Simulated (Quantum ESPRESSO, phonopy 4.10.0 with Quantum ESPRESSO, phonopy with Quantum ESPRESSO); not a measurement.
## C, 3 layers: zone-centre modes from displaced atoms

Is this structure of C, 3 layers stable at the zone centre?

Main program and level: Quantum ESPRESSO 7.5; DFT PBE+D3(BJ), plane waves, GBRV ultrasoft pseudopotentials (first level).

## (1) The starting structure

The cell holds 6 atoms: 6 C. Its edges and angles: a = 2.460 Å, b = 2.460 Å, c = 21.700 Å, α = 90.0°, β = 90.0°, γ = 120.0°. Vacuum lies along c.

Coordinates:

```
CELL_PARAMETERS angstrom
1.23000 -2.13042 0.00000
1.23000 2.13042 0.00000
0.00000 0.00000 21.70000
ATOMIC_POSITIONS crystal
C 0.00000 0.00000 0.34562
C 0.33333 0.66667 0.34562
C 0.00000 0.00000 0.50000
C 0.66667 0.33333 0.50000
C 0.00000 0.00000 0.65438
C 0.33333 0.66667 0.65438
```

## (2) Relaxing the cell, Quantum ESPRESSO PBE+D3(BJ)

A level has its own equilibrium cell, which is sought here; levels that aren't relaxed below take the first one's cell. Plane waves with GBRV ultrasoft potentials: the basis doesn't move with the atoms and converges with the cutoff.

Input file relax.py:

```python
import os
import numpy as np
from ase.io import read, write
from ase.calculators.espresso import Espresso, EspressoProfile
from ase.constraints import FixSymmetry
from ase.optimize import BFGS
from ase.filters import FrechetCellFilter

def calculator(label):
    return Espresso(profile=EspressoProfile(command='mpirun -n 8 pw.x -nk 8', pseudo_dir=os.path.abspath('pseudo')), directory=label,
                    pseudopotentials={'C': 'C.upf'}, kpts=(12, 12, 1),
                    input_data=dict(ecutwfc=61.0, ecutrho=366.0, occupations='smearing', smearing='fd', degauss=0.00735, conv_thr=1e-10,
                                    mixing_beta=0.7, electron_maxstep=200, tprnfor=True, tstress=True, vdw_corr='dft-d3', dftd3_version=4))

atoms = read('POSCAR')
atoms.set_constraint(FixSymmetry(atoms, symprec=1e-3))
atoms.calc = calculator('relax')
opt = BFGS(FrechetCellFilter(atoms, mask=[1, 1, 0, 0, 0, 1]), trajectory='relax.traj')
if not opt.run(fmax=0.002, steps=80):
    raise RuntimeError('relaxation not converged')
print('cell', atoms.cell.cellpar().round(4), 'volume per atom', round(atoms.get_volume() / len(atoms), 4))
```

Input file POSCAR:

```
C 
 1.0000000000000000
     1.2300000000000000   -2.1304224933097191    0.0000000000000000
     1.2300000000000000    2.1304224933097191    0.0000000000000000
     0.0000000000000000    0.0000000000000000   21.6999999999999993
 C  
   6
Direct
 -0.0000000000000000  0.0000000000000000  0.3456221198156682
  0.3333333333333333  0.6666666666666666  0.3456221198156682
 -0.0000000000000000  0.0000000000000000  0.5000000000000000
  0.6666666666666667  0.3333333333333334  0.5000000000000000
 -0.0000000000000000  0.0000000000000000  0.6543778801843317
  0.3333333333333333  0.6666666666666666  0.6543778801843317
```

Started as:

```bash
$ python relax.py
```

What it wrote:

```text
[banners, grids, parts of the stress and lines that vanish by symmetry left out]
[clock times left out]
Step          Energy          fmax
BFGS:    0     -938.742380        0.148918
BFGS:    1     -938.742975        0.123388
BFGS:    2     -938.744355        0.017839
BFGS:    3     -938.744365        0.013495
[...]
BFGS:   11     -938.745222        0.005003
BFGS:   12     -938.745225        0.000249
cell [  2.4652   2.4652  21.7     90.      90.     120.    ] volume per atom 19.0343
```

Elapsed: 2.3 min, on 8 MPI ranks of Arm Neoverse V1, shared host.

The steps of the relaxation:

| step | energy less that of the first step (eV) | largest force (eV/Å) | volume (Å³) |
| --- | --- | --- | --- |
| 1 | 0.0000 | 0.0184 | 113.73 |
| 2 | -0.0006 | 0.0137 | 113.81 |
| 3 | -0.0020 | 0.0178 | 114.20 |
| 4 | -0.0020 | 0.0135 | 114.20 |
| 5 | -0.0020 | 0.0154 | 114.21 |
| 6 | -0.0020 | 0.0201 | 114.21 |
| 7 | -0.0021 | 0.0348 | 114.22 |
| 8 | -0.0022 | 0.0490 | 114.23 |
| 9 | -0.0024 | 0.0601 | 114.23 |
| 10 | -0.0027 | 0.0511 | 114.23 |
| 11 | -0.0028 | 0.0230 | 114.22 |
| 12 | -0.0028 | 0.0050 | 114.21 |
| 13 | -0.0028 | 0.0002 | 114.21 |

| cell as run | before | after | change |
| --- | --- | --- | --- |
| a (Å) | 2.460 | 2.465 | +0.2 % |
| b (Å) | 2.460 | 2.465 | +0.2 % |

The atoms that moved most (Å, along periodic axes as changes of fractional coordinates times the final cell, across vacuum about the mean position):

| atom | dx | dy | dz | length |
| --- | --- | --- | --- | --- |
| C2 | 0.000 | 0.000 | -0.054 | 0.054 |
| C6 | 0.000 | 0.000 | 0.054 | 0.054 |
| C5 | 0.000 | 0.000 | 0.054 | 0.054 |
| C1 | 0.000 | 0.000 | -0.054 | 0.054 |

Final coordinates:

```cif
data_structure
_symmetry_space_group_name_H-M 'P 1'
_symmetry_Int_Tables_number 1
_cell_length_a 2.4652
_cell_length_b 2.4652
_cell_length_c 21.7000
_cell_angle_alpha 90.000
_cell_angle_beta 90.000
_cell_angle_gamma 120.000
_cell_volume 114.21
loop_
_atom_site_label
_atom_site_type_symbol
_atom_site_fract_x
_atom_site_fract_y
_atom_site_fract_z
_atom_site_occupancy
C1 C 0.00000 0.00000 0.34315 1
C2 C 0.33333 0.66667 0.34312 1
C3 C 0.00000 0.00000 0.50000 1
C4 C 0.66667 0.33333 0.50000 1
C5 C 0.00000 0.00000 0.65685 1
C6 C 0.33333 0.66667 0.65688 1
```

Numbers from this step:

- area per atom: 0.877 Å²

The cutoff is raised for this step, since the stress converges more slowly than the forces and a low one would shrink the cell.

## (3) Forces on displaced atoms, Quantum ESPRESSO PBE+D3(BJ) (own cell)

At the zone centre all cells move alike, so single atoms of the unit cell are moved, by 0.02 Å along the few directions that symmetry leaves unlike. In this tall cell the chosen directions point almost along c, so the in-plane shifts are only some thousandths of an Å and the in-plane and shear modes carry more noise.

Input file forces.py:

```python
import os
import numpy as np
from ase.io import read, write
from ase.calculators.espresso import Espresso, EspressoProfile
from glob import glob

def calculator(label):
    return Espresso(profile=EspressoProfile(command='mpirun -n 8 pw.x -nk 8', pseudo_dir=os.path.abspath('pseudo')), directory=label,
                    pseudopotentials={'C': 'C.upf'}, kpts=(12, 12, 1),
                    input_data=dict(ecutwfc=45.0, ecutrho=270.0, occupations='smearing', smearing='fd', degauss=0.00735, conv_thr=1e-10,
                                    mixing_beta=0.7, electron_maxstep=200, tprnfor=True, tstress=False, vdw_corr='dft-d3', dftd3_version=4))

forces = []
for name in sorted(glob('POSCAR-*')):
    atoms = read(name, format='vasp')
    atoms.calc = calculator(name.replace('POSCAR', 'disp'))
    forces.append(atoms.get_forces())
    print(name, 'energy', round(atoms.get_potential_energy(), 6), 'eV  largest force', round(float(abs(forces[-1]).max()), 5), 'eV/A', flush=True)
np.save('forces.npy', np.array(forces))
```

Input file POSCAR:

```
C 
 1.0000000000000000
     1.2325901063201368   -2.1349086890532014    0.0000000000000000
     1.2325901063201368    2.1349086890532014    0.0000000000000000
     0.0000000000000000    0.0000000000000000   21.6999999999999993
 C  
   6
Direct
 -0.0000000000000000  0.0000000000000000  0.3431461000000000
  0.3333333333333333  0.6666666666666666  0.3431226000000000
 -0.0000000000000000  0.0000000000000000  0.5000000000000000
  0.6666666666666666  0.3333333333333333  0.5000000000000000
 -0.0000000000000000  0.0000000000000000  0.6568539000000000
  0.3333333333333333  0.6666666666666666  0.6568773999999999
```

Input file displace.py:

```python
import phonopy
from phonopy.interface.calculator import read_crystal_structure, write_supercells_with_displacements

cell, info = read_crystal_structure('POSCAR', interface_mode='vasp')
ph = phonopy.Phonopy(cell, supercell_matrix=[1, 1, 1], primitive_matrix='P')
ph.generate_displacements(distance=0.02)
write_supercells_with_displacements('vasp', ph.supercell, ph.supercells_with_displacements)
ph.save('phonopy_disp.yaml')
print(len(ph.supercells_with_displacements), 'displaced supercells of', len(ph.supercell), 'atoms')
```

Started as:

```bash
$ python displace.py
$ python forces.py
```

What it wrote:

```text
POSCAR-001 energy -938.73145 eV  largest force 0.33532 eV/A
POSCAR-002 energy -938.731438 eV  largest force 0.33597 eV/A
POSCAR-003 energy -938.73143 eV  largest force 0.3369 eV/A
POSCAR-004 energy -938.731437 eV  largest force 0.33652 eV/A
POSCAR-005 energy -938.731449 eV  largest force 0.33475 eV/A
POSCAR-006 energy -938.731423 eV  largest force 0.33731 eV/A
```

Elapsed: 75 s, on 8 MPI ranks.

The largest force component is 0.34 eV/Å. The forces are taken at 45 Ry, well under the cutoff of the relaxation, so they carry a larger basis error.

## (4) From forces to phonons, Quantum ESPRESSO PBE+D3(BJ) (own cell)

Forces over shifts give the constants, symmetry fills in the rest, and the drift of the forces is removed so that the acoustic modes vanish at Γ.

Input file phonons.py:

```python
import numpy as np
import phonopy

ph = phonopy.load('phonopy_disp.yaml', produce_fc=False, is_nac=False)
f = np.load('forces.npy')
ph.forces = f - f.mean(axis=1, keepdims=True)
ph.produce_force_constants()
ph.symmetrize_force_constants()
ph.run_qpoints([[0, 0, 0]])
print('THz', np.round(ph.qpoints.frequencies[0], 3))
ph.set_irreps([0, 0, 0], degeneracy_tolerance=0.05)
ph.show_irreps()
```

Started as:

```bash
$ python phonons.py
```

What it wrote:

```text
THz [-0.    -0.     0.     0.452  0.452  0.842  0.842  1.725  2.913 26.099
 26.187 26.206 45.706 45.706 45.711 45.711 46.462 46.462]

-------------------------------
  Irreducible representations
-------------------------------
q-point: [0. 0. 0.]
Point group: -6m2
Point group at q-point: -6m2

Original rotation matrices:

     1         2         3         4         5         6
 --------  --------  --------  --------  --------  --------
  1  0  0  -1  1  0   0 -1  0   1  0  0  -1  1  0   0 -1  0
  0  1  0  -1  0  0   1 -1  0   0  1  0  -1  0  0   1 -1  0
  0  0  1   0  0 -1   0  0  1   0  0 -1   0  0  1   0  0 -1

     7         8         9        10        11        12
 --------  --------  --------  --------  --------  --------
  0 -1  0   1  0  0  -1  1  0   0 -1  0   1  0  0  -1  1  0
 -1  0  0   1 -1  0   0  1  0  -1  0  0   1 -1  0   0  1  0
  0  0 -1   0  0  1   0  0 -1   0  0  1   0  0 -1   0  0  1

Transformation matrix:

 1.000  0.000  0.000
 0.000  1.000  0.000
 0.000  0.000  1.000

Rotation matrices after transformation matrix:

     E        S3        C3        sgh       C3        S3
 --------  --------  --------  --------  --------  --------
  1  0  0  -1  1  0   0 -1  0   1  0  0  -1  1  0   0 -1  0
  0  1  0  -1  0  0   1 -1  0   0  1  0  -1  0  0   1 -1  0
  0  0  1   0  0 -1   0  0  1   0  0 -1   0  0  1   0  0 -1

    C'2       sgv       C'2       sgv       C'2       sgv
 --------  --------  --------  --------  --------  --------
  0 -1  0   1  0  0  -1  1  0   0 -1  0   1  0  0  -1  1  0
 -1  0  0   1 -1  0   0  1  0  -1  0  0   1 -1  0   0  1  0
  0  0 -1   0  0  1   0  0 -1   0  0  1   0  0 -1   0  0  1

Character table:

  1 (   0.000): Not found. Try adjusting tolerance value in IRREPS.
    ( 3,   0.0) ( 2, 180.0) ( 0,   0.0) ( 1,   0.0) ( 0,   0.0) ( 2, 180.0)
    ( 1, 180.0) ( 1,   0.0) ( 1, 180.0) ( 1,   0.0) ( 1, 180.0) ( 1,   0.0)

  4 (   0.452): E''
    ( 2,   0.0) ( 1,   0.0) ( 1, 180.0) ( 2, 180.0) ( 1, 180.0) ( 1,   0.0)
    ( 0,   0.0) ( 0,   0.0) ( 0,   0.0) ( 0,   0.0) ( 0,   0.0) ( 0,   0.0)

  6 (   0.842): E'
    ( 2,   0.0) ( 1, 180.0) ( 1, 180.0) ( 2,   0.0) ( 1, 180.0) ( 1, 180.0)
    ( 0,   0.0) ( 0,   0.0) ( 0,   0.0) ( 0,   0.0) ( 0,   0.0) ( 0,   0.0)

  8 (   1.725): A1'
    ( 1,   0.0) ( 1,   0.0) ( 1,   0.0) ( 1,   0.0) ( 1,   0.0) ( 1,   0.0)
    ( 1,   0.0) ( 1,   0.0) ( 1,   0.0) ( 1,   0.0) ( 1,   0.0) ( 1,   0.0)

  9 (   2.913): A2''
    ( 1,   0.0) ( 1, 180.0) ( 1,   0.0) ( 1, 180.0) ( 1,   0.0) ( 1, 180.0)
    ( 1, 180.0) ( 1,   0.0) ( 1, 180.0) ( 1,   0.0) ( 1, 180.0) ( 1,   0.0)

 10 (  26.099): A2''
    ( 1,   0.0) ( 1, 180.0) ( 1,   0.0) ( 1, 180.0) ( 1,   0.0) ( 1, 180.0)
    ( 1, 180.0) ( 1,   0.0) ( 1, 180.0) ( 1,   0.0) ( 1, 180.0) ( 1,   0.0)

 11 (  26.187): Not found. Try adjusting tolerance value in IRREPS.
    ( 2,   0.0) ( 0,   0.0) ( 2,   0.0) ( 0,   0.0) ( 2,   0.0) ( 0,   0.0)
    ( 0,   0.0) ( 2,   0.0) ( 0,   0.0) ( 2,   0.0) ( 0,   0.0) ( 2,   0.0)

 13 (  45.706): Not found. Try adjusting tolerance value in IRREPS.
    ( 4,   0.0) ( 0,   0.0) ( 2, 180.0) ( 0,   0.0) ( 2, 180.0) ( 0,   0.0)
    ( 0,   0.0) ( 0,   0.0) ( 0,   0.0) ( 0,   0.0) ( 0,   0.0) ( 0,   0.0)

 17 (  46.462): E'
    ( 2,   0.0) ( 1, 180.0) ( 1, 180.0) ( 2,   0.0) ( 1, 180.0) ( 1, 180.0)
    ( 0,   0.0) ( 0,   0.0) ( 0,   0.0) ( 0,   0.0) ( 0,   0.0) ( 0,   0.0)
```

Worked out from the results:

| Property | Result |
| --- | --- |
| highest optical zone-centre mode (no LO-TO term) | 1550 cm⁻¹ |
| lowest optical zone-centre mode | 15.08 cm⁻¹ |

No LO-TO term; unit eigenvectors of the mass-weighted matrix. Modes at Γ:

| mode | frequency (cm⁻¹) |
| --- | --- |
| 1 | 0.0 |
| 2 | 0.0 |
| 3 | 0.0 |
| 4 | 15.1 |
| 5 | 15.1 |
| 6 | 28.1 |
| 7 | 28.1 |
| 8 | 57.5 |
| 9 | 97.2 |
| 10 | 870.6 |
| 11 | 873.5 |
| 12 | 874.1 |
| 13 | 1524.6 |
| 14 | 1524.6 |
| 15 | 1524.8 |
| 16 | 1524.8 |
| 17 | 1549.8 |
| 18 | 1549.8 |

Displacements in mode 4 (15.1 cm⁻¹), the largest set to 1:
```
C1   1.00 -0.45  0.00
C2   1.00 -0.45  0.00
C3   0.00  0.00  0.00
C4   0.00  0.00  0.00
C5  -1.00  0.45  0.00
C6  -1.00  0.45  0.00
```

Displacements in mode 12 (874.1 cm⁻¹), the largest set to 1:
```
C1   0.00  0.00 -1.00
C2   0.00  0.00  1.00
C3   0.00  0.00 -0.79
C4   0.00  0.00  0.79
C5   0.00  0.00 -1.00
C6   0.00  0.00  1.00
```

The lowest optical mode at Γ lies at 15 cm⁻¹. The 6 lowest optical modes, in which whole layers slide or breathe, lie at 15, 28, 58 and 97 cm⁻¹.

## (5) The level's own cell, Quantum ESPRESSO LDA

A level has its own equilibrium cell, which is sought here; levels that aren't relaxed below take the first one's cell. Plane waves with GBRV ultrasoft potentials: the basis doesn't move with the atoms and converges with the cutoff.

The potential files change with the level, under the same file names as before.

This step: DFT LDA, plane waves, GBRV ultrasoft pseudopotentials (Quantum ESPRESSO 7.5).

Edit relax.py of step 2 so:

```diff
@@ -12,3 +12,3 @@
                     input_data=dict(ecutwfc=61.0, ecutrho=366.0, occupations='smearing', smearing='fd', degauss=0.00735, conv_thr=1e-10,
-                                    mixing_beta=0.7, electron_maxstep=200, tprnfor=True, tstress=True, vdw_corr='dft-d3', dftd3_version=4))
+                                    mixing_beta=0.7, electron_maxstep=200, tprnfor=True, tstress=True))
```

POSCAR is that of step 3.

Started as:

```bash
$ python relax.py
```

What it wrote:

```text
[banners, grids, parts of the stress and lines that vanish by symmetry left out]
[clock times left out]
Step          Energy          fmax
BFGS:    0     -941.020662        0.577108
BFGS:    1     -941.029344        0.485035
BFGS:    2     -941.049558        0.011839
BFGS:    3     -941.049585        0.011150
[...]
BFGS:   11     -941.051506        0.003340
BFGS:   12     -941.051535        0.000840
cell [  2.4443   2.4443  21.7     90.      90.     120.    ] volume per atom 18.7131
```

The job ended after 2 min (8 MPI ranks).

Relaxation path:

| step | energy less that of the first step (eV) | largest force (eV/Å) | volume (Å³) |
| --- | --- | --- | --- |
| 1 | 0.0000 | 0.0112 | 114.21 |
| 2 | -0.0087 | 0.0107 | 113.89 |
| 3 | -0.0289 | 0.0118 | 112.25 |
| 4 | -0.0289 | 0.0111 | 112.29 |
| 5 | -0.0289 | 0.0106 | 112.30 |
| 6 | -0.0290 | 0.0140 | 112.34 |
| 7 | -0.0291 | 0.0189 | 112.39 |
| 8 | -0.0293 | 0.0270 | 112.46 |
| 9 | -0.0300 | 0.0337 | 112.52 |
| 10 | -0.0306 | 0.0297 | 112.48 |
| 11 | -0.0308 | 0.0157 | 112.37 |
| 12 | -0.0308 | 0.0033 | 112.29 |
| 13 | -0.0309 | 0.0008 | 112.28 |

| cell as run | before | after | change |
| --- | --- | --- | --- |
| a (Å) | 2.465 | 2.444 | -0.8 % |
| b (Å) | 2.465 | 2.444 | -0.8 % |

The atoms that moved most (Å, along periodic axes as changes of fractional coordinates times the final cell, across vacuum about the mean position):

| atom | dx | dy | dz | length |
| --- | --- | --- | --- | --- |
| C1 | 0.000 | 0.000 | 0.087 | 0.087 |
| C5 | 0.000 | 0.000 | -0.087 | 0.087 |
| C2 | 0.000 | 0.000 | 0.087 | 0.087 |
| C6 | 0.000 | 0.000 | -0.087 | 0.087 |

The relaxed structure:

```
CELL_PARAMETERS angstrom
1.22215 -2.11682 0.00000
1.22215 2.11682 0.00000
0.00000 0.00000 21.70000
ATOMIC_POSITIONS crystal
C 0.00000 0.00000 0.34717
C 0.33333 0.66667 0.34715
C 0.00000 0.00000 0.50000
C 0.66667 0.33333 0.50000
C 0.00000 0.00000 0.65283
C 0.33333 0.66667 0.65285
```

Numbers from this step:

```yaml
area_per_atom: 0.862 Å²
```

The cutoff is raised for this step, since the stress converges more slowly than the forces and a low one would shrink the cell.

## (6) Displaced cells, Quantum ESPRESSO LDA (own cell)

In this tall cell the chosen directions point almost along c, so the in-plane shifts are only some thousandths of an Å and the in-plane and shear modes carry more noise.

Edit forces.py of step 3 so:

```diff
@@ -10,3 +10,3 @@
                     input_data=dict(ecutwfc=45.0, ecutrho=270.0, occupations='smearing', smearing='fd', degauss=0.00735, conv_thr=1e-10,
-                                    mixing_beta=0.7, electron_maxstep=200, tprnfor=True, tstress=False, vdw_corr='dft-d3', dftd3_version=4))
+                                    mixing_beta=0.7, electron_maxstep=200, tprnfor=True, tstress=False))
```

Input file POSCAR:

```
C 
 1.0000000000000000
     1.2221468927505590   -2.1168205125563997    0.0000000000000000
     1.2221468927505590    2.1168205125563997    0.0000000000000000
     0.0000000000000000    0.0000000000000000   21.6999999999999993
 C  
   6
Direct
 -0.0000000000000000  0.0000000000000000  0.3471749000000000
  0.3333333333333334  0.6666666666666667  0.3471458000000000
 -0.0000000000000000  0.0000000000000000  0.5000000000000000
  0.6666666666666666  0.3333333333333334  0.5000000000000000
 -0.0000000000000000  0.0000000000000000  0.6528251000000000
  0.3333333333333334  0.6666666666666667  0.6528542000000001
```

displace.py is that of step 3.

Started as:

```bash
$ python displace.py
$ python forces.py
```

What it wrote:

```text
POSCAR-001 energy -941.036497 eV  largest force 0.35105 eV/A
POSCAR-002 energy -941.03647 eV  largest force 0.35275 eV/A
POSCAR-003 energy -941.036477 eV  largest force 0.35409 eV/A
POSCAR-004 energy -941.036517 eV  largest force 0.35248 eV/A
POSCAR-005 energy -941.036531 eV  largest force 0.34804 eV/A
POSCAR-006 energy -941.036521 eV  largest force 0.35139 eV/A
```

Run time: 69 s. Hardware: 8 MPI ranks.

The largest force component is 0.35 eV/Å. The forces are taken at 45 Ry, well under the cutoff of the relaxation, so they carry a larger basis error.

[end of part 1 of 2]

[Host names and launcher messages were left out of these logs when they were recorded.]

[Logs are printed without paths, hosts, clocks, repeated set-up lines and the standing remarks that a program may print on its own settings, such as how far it seeks lower states.]

[Hosts, paths, dates, database ids (printed as entryN), source tags and the programs' standing remarks are cut or masked in the printed files.]
